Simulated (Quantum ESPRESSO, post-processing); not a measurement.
# GaN/AlN(110) interfaces: a series in the in-plane cubic lattice constant, part 3 of 3

Aim: how the results for GaN/AlN(110) interfaces change with the in-plane cubic lattice constant.

Quantum ESPRESSO 7.5; plane-wave DFT, LDA, GBRV ultrasoft pseudopotentials.

So far. Step 19 (Relaxing cell and ions, 4.473 Å):  The last row is no step: it is a fresh SCF in the final cell with a new plane-wave basis, -0 meV from the row before. Step 23 (Variable-cell relaxation, 4.508 Å):  The last row is no step: it is a fresh SCF in the final cell with a new plane-wave basis, +1 meV from the row before.

## 24. Self-consistent run, 4.508 Å

m7.first.bulk.in

```
&control
  prefix = 'm7.first.bulk'
  outdir = './out'
  pseudo_dir = './pseudo'
  calculation = 'scf'
  tprnfor = .true.
/
&system
  ibrav = 0
  nat = 4
  ntyp = 2
  ecutwfc = 40
  ecutrho = 200
  occupations = 'smearing'
  smearing = 'fd'
  degauss = 0.002
  nbnd = 28
/
&electrons
  conv_thr = 1e-09
  mixing_beta = 0.4
  electron_maxstep = 120
/
ATOMIC_SPECIES
  Ga  69.7230  ga_lda_v1.4.uspp.F.UPF
  N   14.0070  n_lda_v1.2.uspp.F.UPF
CELL_PARAMETERS angstrom
  4.50800000000000 0.00000000000000 0.00000000000000
  0.00000000000000 3.18763737000000 0.00000000000000
  0.00000000000000 0.00000000000000 3.13423140200000
ATOMIC_POSITIONS crystal
  Ga  0.001224566200 0.000000000000 0.000000000000
  N   0.248774663200 0.500000000000 0.000000000000
  Ga  0.501225120600 0.500000000000 0.500000000000
  N   0.748775650000 0.000000000000 0.500000000000
K_POINTS automatic
  6 8 8 0 0 0
```

On the command line:

```console
OMP_NUM_THREADS=1 mpirun -n 4 pw.x -nk 4 -in m7.first.bulk.in > m7.first.bulk.out
```

It took 14 s on 4 MPI ranks of Intel Xeon at 2.70GHz, shared host; peak memory 0.33 GiB; 55 s of CPU time.

Read from the output:

| Property | Result |
| --- | --- |
| free energy | -11842.7492 eV |
| Fermi energy | 11.38 eV |
| valence top, on the run's zero | 10.81 eV |
| conduction bottom, on the run's zero | 12.58 eV |
| gap by band count | 1.767 eV |

## 25. Relaxing cell and ions, 4.508 Å

System of this step: AlN, held at a = 4.508 Å in the (110) plane. It takes space group Imm2 (No. 44, orthorhombic). The conventional cell has a = 2.982 Å, b = 3.188 Å, c = 4.508 Å, α = 90.00°, β = 90.00°, γ = 90.00°. Al has 4 N at 1.87 to 1.95 Å nearest. N has 4 Al at 1.87 to 1.95 Å nearest. Farther neighbours and most contacts between anions are not listed.

m7.relax.in

```
&control
  prefix = 'm7.relax'
  outdir = './out'
  pseudo_dir = './pseudo'
  nstep = 70
  forc_conv_thr = 0.0004
  calculation = 'vc-relax'
/
&system
  ibrav = 0
  nat = 4
  ntyp = 2
  ecutwfc = 48
  ecutrho = 240
  occupations = 'smearing'
  smearing = 'fd'
  degauss = 0.002
/
&electrons
  conv_thr = 1e-09
  mixing_beta = 0.4
  electron_maxstep = 120
/
&ions
/
&cell
  cell_dofree = 'z'
  press_conv_thr = 0.4
/
ATOMIC_SPECIES
  Al  26.9815  al_lda_v1.uspp.F.UPF
  N   14.0070  n_lda_v1.2.uspp.F.UPF
CELL_PARAMETERS angstrom
  4.50800000000000 0.00000000000000 0.00000000000000
  0.00000000000000 3.18763736958896 0.00000000000000
  0.00000000000000 0.00000000000000 2.98235352298743
ATOMIC_POSITIONS crystal
  Al  0.000000000000 0.000000000000 0.000000000000
  N   0.250000000000 0.500000000000 0.000000000000
  Al  0.500000000000 0.500000000000 0.500000000000
  N   0.750000000000 0.000000000000 0.500000000000
K_POINTS automatic
  3 4 4 0 0 0
```

On the command line:

```console
OMP_NUM_THREADS=1 mpirun -n 4 pw.x -nk 2 -in m7.relax.in > m7.relax.out
```

Elapsed: 10 s, on 4 MPI ranks; peak memory 0.24 GiB.

Relaxation path:

| step | energy less that of the first step (eV) | largest force (eV/Å) | volume (Å³) |
| --- | --- | --- | --- |
| 1 | 0.0000 | 0.4744 | 42.86 |
| 2 | -0.0293 | 0.0727 | 43.51 |
| 3 | -0.0297 | 0.0205 | 43.55 |
| 4 | -0.0298 | 0.0054 | 43.55 |
| 5 | -0.0298 | 0.0005 | 43.54 |
| 6 | -0.0298 | 0.0003 | 43.53 |
| 7 | -0.0302 | 0.0004 | 43.53 |

| cell as run | before | after | change |
| --- | --- | --- | --- |
| a (Å) | 4.508 | 4.508 | +0.0 % |
| b (Å) | 3.188 | 3.188 | +0.0 % |
| c (Å) | 2.982 | 3.030 | +1.6 % |
| volume (Å³/atom) | 10.71 | 10.88 | +1.6 % |

The atoms that moved most (Å, as changes of fractional coordinates times the final cell):

| atom | dx | dy | dz | length |
| --- | --- | --- | --- | --- |
| N2 | -0.012 | 0.000 | 0.000 | 0.012 |
| Al1 | 0.012 | 0.000 | 0.000 | 0.012 |
| Al3 | 0.012 | 0.000 | 0.000 | 0.012 |
| N4 | -0.012 | 0.000 | 0.000 | 0.012 |

 The last row is no step: it is a fresh SCF in the final cell with a new plane-wave basis, -0 meV from the row before.

This step gave:

| Property | Result |
| --- | --- |
| free energy | -735.0696 eV |
| Fermi energy | 8.817 eV |

## 26. Self-consistent run, 4.508 Å

m7.bulk.in

```
&control
  prefix = 'm7.bulk'
  outdir = './out'
  pseudo_dir = './pseudo'
  calculation = 'scf'
  tprnfor = .true.
/
&system
  ibrav = 0
  nat = 4
  ntyp = 2
  ecutwfc = 40
  ecutrho = 200
  occupations = 'smearing'
  smearing = 'fd'
  degauss = 0.002
  nbnd = 12
/
&electrons
  conv_thr = 1e-09
  mixing_beta = 0.4
  electron_maxstep = 120
/
ATOMIC_SPECIES
  Al  26.9815  al_lda_v1.uspp.F.UPF
  N   14.0070  n_lda_v1.2.uspp.F.UPF
CELL_PARAMETERS angstrom
  4.50800000000000 0.00000000000000 0.00000000000000
  0.00000000000000 3.18763737000000 0.00000000000000
  0.00000000000000 0.00000000000000 3.02956349000000
ATOMIC_POSITIONS crystal
  Al  0.002743956100 0.000000000000 0.000000000000
  N   0.247255918000 0.500000000000 0.000000000000
  Al  0.502743642200 0.500000000000 0.500000000000
  N   0.747256483700 0.000000000000 0.500000000000
K_POINTS automatic
  6 8 8 0 0 0
```

On the command line:

```console
OMP_NUM_THREADS=1 mpirun -n 4 pw.x -nk 4 -in m7.bulk.in > m7.bulk.out
```

The job ended after 6.1 s (4 MPI ranks; peak memory 0.25 GiB; 22 s of CPU time).

Read from the output:

```
free energy                          : -735.0960 eV
Fermi energy                         : 7.963 eV
valence top, on the run's zero       : 6.480 eV
conduction bottom, on the run's zero : 9.382 eV
gap by band count                    : 2.902 eV
```

## 27. Ground state, 4.508 Å

System of this step: GaN/AlN(110) superlattice, 6 + 6 layers, a = 4.508 Å in the plane. The cell holds 24 atoms: 6 Ga, 12 N and 6 Al. Cell: a = 4.508 Å, b = 3.188 Å, c = 18.491 Å, α = 90.0°, β = 90.0°, γ = 90.0°. The structure's axis is c.

m7.scf.in

```
&control
  prefix = 'm7.scf'
  outdir = './out'
  pseudo_dir = './pseudo'
  calculation = 'scf'
  tprnfor = .true.
/
&system
  ibrav = 0
  nat = 24
  ntyp = 3
  ecutwfc = 40
  ecutrho = 200
  occupations = 'smearing'
  smearing = 'fd'
  degauss = 0.002
/
&electrons
  conv_thr = 1e-08
  mixing_beta = 0.4
  electron_maxstep = 160
  mixing_mode = 'TF'
  mixing_ndim = 12
/
ATOMIC_SPECIES
  Ga  69.7230  ga_lda_v1.4.uspp.F.UPF
  N   14.0070  n_lda_v1.2.uspp.F.UPF
  Al  26.9815  al_lda_v1.uspp.F.UPF
CELL_PARAMETERS angstrom
  4.50800000000000 0.00000000000000 0.00000000000000
  0.00000000000000 3.18763737000000 0.00000000000000
  0.00000000000000 0.00000000000000 18.49138467600000
ATOMIC_POSITIONS crystal
  Ga  0.001224566200 0.000000000000 0.000000000000
  N   0.248774663200 0.500000000000 0.000000000000
  Ga  0.501225120600 0.500000000000 0.084748423574
  N   0.748775650000 0.000000000000 0.084748423574
  Ga  0.001224566200 0.000000000000 0.169496847149
  N   0.248774663200 0.500000000000 0.169496847149
  Ga  0.501225120600 0.500000000000 0.254245270723
  N   0.748775650000 0.000000000000 0.254245270723
  Ga  0.001224566200 0.000000000000 0.338993694298
  N   0.248774663200 0.500000000000 0.338993694298
  Ga  0.501225120600 0.500000000000 0.423742117872
  N   0.748775650000 0.000000000000 0.423742117872
  Al  0.002743956100 0.000000000000 0.508490541447
  N   0.247255918000 0.500000000000 0.508490541447
  Al  0.502743642200 0.500000000000 0.590408784539
  N   0.747256483700 0.000000000000 0.590408784539
  Al  0.002743956100 0.000000000000 0.672327027631
  N   0.247255918000 0.500000000000 0.672327027631
  Al  0.502743642200 0.500000000000 0.754245270723
  N   0.747256483700 0.000000000000 0.754245270723
  Al  0.002743956100 0.000000000000 0.836163513816
  N   0.247255918000 0.500000000000 0.836163513816
  Al  0.502743642200 0.500000000000 0.918081756908
  N   0.747256483700 0.000000000000 0.918081756908
K_POINTS automatic
  4 6 1 0 0 0
```

On the command line:

```console
OMP_NUM_THREADS=1 mpirun -n 4 pw.x -nk 2 -in m7.scf.in > m7.scf.out
```

The job ended after 3.4 min (4 MPI ranks; peak memory 0.74 GiB).

Numbers from this step:

| Property | Result |
| --- | --- |
| free energy | -37733.4866 eV |
| Fermi energy | 10.07 eV |

## 28. The line-up

This step gave:

* mean potential in the stack, first crystal: 3.122 eV
* valence top over the bulk's mean potential, first crystal: 5.940 eV
* conduction bottom over the bulk's mean potential, first crystal: 7.707 eV
* slope of the running mean in the stack, first crystal: 0.001546 eV/Å
* period along the stack, first crystal: 3.134 Å
* mean potential in the stack, second crystal: 3.126 eV
* valence top over the bulk's mean potential, second crystal: 5.163 eV
* conduction bottom over the bulk's mean potential, second crystal: 8.065 eV
* slope of the running mean in the stack, second crystal: -0.001829 eV/Å
* period along the stack, second crystal: 3.030 Å

## 29. The series side by side

The series in one table:

| the in-plane cubic lattice constant | valence offset (eV) | conduction offset (eV) | gap of the second crystal on the mesh (eV) | period of the second crystal (Å) |
| --- | --- | --- | --- | --- |
| 4.261 Å | -1.284 | -0.2298 | 3.028 | 3.111 |
| 4.296 Å | -1.261 | -0.1419 | 3.117 | 3.096 |
| 4.332 Å | -1.232 | -0.04973 | 3.193 | 3.082 |
| 4.367 Å | -1.151 | 0.02732 | 3.187 | 3.07 |
| 4.402 Å | -1.021 | 0.09659 | 3.112 | 3.058 |
| 4.438 Å | -0.8935 | 0.1804 | 3.041 | 3.048 |
| 4.473 Å | -0.8055 | 0.2665 | 2.969 | 3.038 |
| 4.508 Å | -0.7734 | 0.3608 | 2.902 | 3.03 |

## 30. The arithmetic

For the member at 4.508: valence offset = (5.163 + 3.126) − (5.940 + 3.122) = -0.773 eV, each valence top over its crystal's mean potential plus that mean in the stack.

A least-squares line through the valence offset has a slope of 2.36 eV per unit of the series and misses single members by up to 0.060 eV.

## 31. What came out

- valence offset, at 4.261 Å and at 4.508 Å: -1.28, -0.77 eV
- conduction offset, at 4.261 Å and at 4.508 Å: -0.23, 0.36 eV
- gap of the second crystal on the mesh, at 4.261 Å and at 4.508 Å: 3.03, 2.90 eV
- period of the second crystal, at 4.261 Å and at 4.508 Å: 3.11, 3.03 Å

What this shows: The series holds 8 members (LDA, GBRV ultrasoft). From 4.261 Å to 4.508 Å the valence offset rises from -1.28 to -0.77 eV. From 4.261 Å to 4.508 Å the conduction offset rises from -0.23 to 0.36 eV. From 4.261 Å to 4.508 Å the gap of the second crystal on the mesh goes from 3.03 to 2.90 eV by way of 3.19 at 4.332 Å. From 4.261 Å to 4.508 Å the period of the second crystal falls from 3.11 to 3.03 Å. Interfaces are abrupt and unrelaxed; gaps of this level are too small; no spin-orbit coupling; edges are those of the mesh; strain splits the edges.

[Logs are printed without paths, hosts, clocks, repeated set-up lines and the standing remarks that a program may print on its own settings, such as how far it seeks lower states.]

[Hosts, paths, dates, database ids (printed as entryN), source tags and the programs' standing remarks are cut or masked in the printed files.]

[Maps of the electrostatic potential energy from the unnamed code leave out the sawtooth potential of an applied field or a dipole correction, so their vacuum need not be flat; planar profiles and work functions include it.]
